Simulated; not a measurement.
CdSi2GeRu, from a guessed structure to a relaxed one. The structure is tetragonal, space group I4mm (No. 107). Conventional cell: a = 3.804 Å, b = 3.804 Å, c = 11.374 Å, α = 90.00°, β = 90.00°, γ = 90.00°. Nearest to Cd lie 4 Ru at 2.86 Å and 4 Si at 3.06 Å and 4 Ge at 3.12 Å. Nearest to Ru lie 4 Si at 2.38 Å and 1 Ge at 2.54 Å and 4 Cd at 2.86 Å. Ge has 1 Ru at 2.54 Å and 4 Si at 2.56 Å and 4 Cd at 3.12 Å nearest. Si has 2 Ru at 2.38 Å and 2 Ge at 2.56 Å and 4 Si at 2.69 Å and 2 Cd at 3.06 Å nearest. Farther neighbours are not listed. The calculation used DFT, PBEsol, plane-wave PAW, files of the set soft_1, scalar-relativistic, no spin, cell and ions relaxed at zero pressure; PAW set soft_1 (and 1 further level or step), with cutoff 420 eV, 9×9×9 k-mesh, Fermi-Dirac occupations, smearing width 0.05 eV, PAW set soft 1 in one of its runs. The space group, relaxed is I4mm. The conventional cell is a = 3.804, b = 3.804, c = 11.374 Å; α = 90.0°, β = 90.0°, γ = 90.0° and the volume per atom is 16.46 Å³ (guess 14.74). It took 2 runs, 86 s in all on 4 threads of Arm Neoverse V1, shared host (the runs of this entry). CdSi2GeRu relaxes to I4mm with a = 3.804, b = 3.804 and c = 11.374 Å. The guessed volume was 10 % too small. Bands cross the Fermi level, so it is a metal or semimetal at this level. The runs have no spin, and magnetism wasn't tested.

[Hosts, paths, dates, database ids (printed as entryN), source tags and the programs' standing remarks are cut or masked in the printed files.]
